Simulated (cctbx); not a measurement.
## Accept or mend?

Cell a = 7.2450 Å, b = 7.4880 Å, c = 10.2380 Å, α = 90.00°, β = 90.00°, γ = 90.00°; space group Pnma (no. 62).

The data are simulated with cctbx, not measured: Cu Kα, λ = 1.54184 Å, to d = 0.83 Å, 70 % of the full sphere, strongest reflection 40000 counts, noise from counting, a 2 % proportional error and a noise floor of 2 counts (s.d.); no absorption.

An anisotropic refinement with weights 1/σ² prints:

```text
Rint 0.020, 543 unique reflections to 0.83 A
cycle     R1     wR2    GooF  max shift (A)
   1  0.0362  0.1020   4.583   0.00311
   2  0.0176  0.0488   2.191   0.00000
final R1 0.0176 wR2 0.0488 GooF 2.191  parameters 39  data/parameter 13.9
atom        x        y        z      Ueq    occ   su(xyz)  su(Uiso or U11)
Sn1    0.00000  0.50000  0.00000   0.0108  1.000  0.00000  0.0003
Sn2    0.74753  0.75000  0.74214   0.0102  1.000  0.00006  0.0003
Ag1    0.51060  0.25000  0.88081   0.0048  1.000  0.00006  0.0003
S1     0.49427  0.48812  0.25134   0.0137  1.000  0.00018  0.0006
S2     0.76406  0.75000  0.98493   0.0145  1.000  0.00025  0.0009
N1     0.22863  0.75000  0.99788   0.0148  1.000  0.00090  0.0032
difference map: max 1.58 min -0.65 rms 0.18
Q1    0.0193  0.7500  0.3743    4    1.61  0.23 A from Ag1
Q2    0.1421  0.7500  0.6779    4    0.60  1.12 A from Sn2
Q3    0.0050  0.0591  0.4320    8    0.42  1.91 A from S1
Q4    0.1527  0.7500  0.3162    4    0.41  1.36 A from Ag1
Q5    0.2247  0.2500  0.6519    4    0.39  1.59 A from Ag1
Q6    0.0975  0.2500  0.7487    4    0.39  1.47 A from Ag1
```

**Question.** Can this result stand? If not, what is the likely fault?

Mend it. The fault: wrong element: Ag1 is Sn. Against the right model at the same level, R1 goes from 0.0092 to 0.0176 and GooF from 0.94 to 2.19, U of Ag1 shrinks from 0.0077 to 0.0048 Å² and the top difference peak, 1.6 e/Å³, lies on Ag1. Ag1 has 3 electrons too few and its U shrinks to make up, as expected.

The compound is Sn3S3N. The right model at the same level gives:

```text
Rint 0.020, 543 unique reflections to 0.83 A
cycle     R1     wR2    GooF  max shift (A)
   1  0.0094  0.0215   0.966   0.00104
   2  0.0092  0.0209   0.940   0.00000
final R1 0.0092 wR2 0.0209 GooF 0.940  parameters 39  data/parameter 13.9
atom        x        y        z      Ueq    occ   su(xyz)  su(Uiso or U11)
Sn1    0.00000  0.50000  0.00000   0.0096  1.000  0.00000  0.0001
Sn2    0.74753  0.75000  0.74212   0.0093  1.000  0.00003  0.0001
Sn3    0.51059  0.25000  0.88078   0.0077  1.000  0.00003  0.0001
S1     0.49427  0.48799  0.25158   0.0128  1.000  0.00008  0.0003
S2     0.76406  0.75000  0.98476   0.0135  1.000  0.00011  0.0004
N1     0.22861  0.75000  0.99760   0.0149  1.000  0.00040  0.0014
difference map: max 0.45 min -0.38 rms 0.09
Q1    0.1201  0.7500  0.3328    4    0.47  1.07 A from Sn3
Q2    0.1412  0.7500  0.6732    4    0.44  1.16 A from Sn2
Q3    0.1399  0.2500  0.5959    4    0.36  0.97 A from Sn3
Q4    0.1926  0.2500  0.9441    4    0.30  0.79 A from S2
Q5    0.9999  0.0381  0.4356    8    0.30  1.93 A from S1
Q6    0.0618  0.0007  0.0967    8    0.29  1.09 A from Sn1
```

Isotropic U is held between 0.0001 and 1 Å² by the program, and listed peak heights are interpolated, so they can pass the grid's maximum.

This is a model crystal, built by substitution and not relaxed, with assumed displacement parameters.

What the underlying runs cost (cctbx, Sn3S3N), all on 1 thread of Arm Neoverse N1, shared host:

| run | wall time |
| --- | --- |
| refinement | 0.49 s |
| refinement (altered settings) | 0.48 s |

[Middle refinement cycles are left out of these outputs.]

[Logs are printed without paths, hosts, clocks, repeated set-up lines and the standing remarks that a program may print on its own settings, such as how far it seeks lower states.]
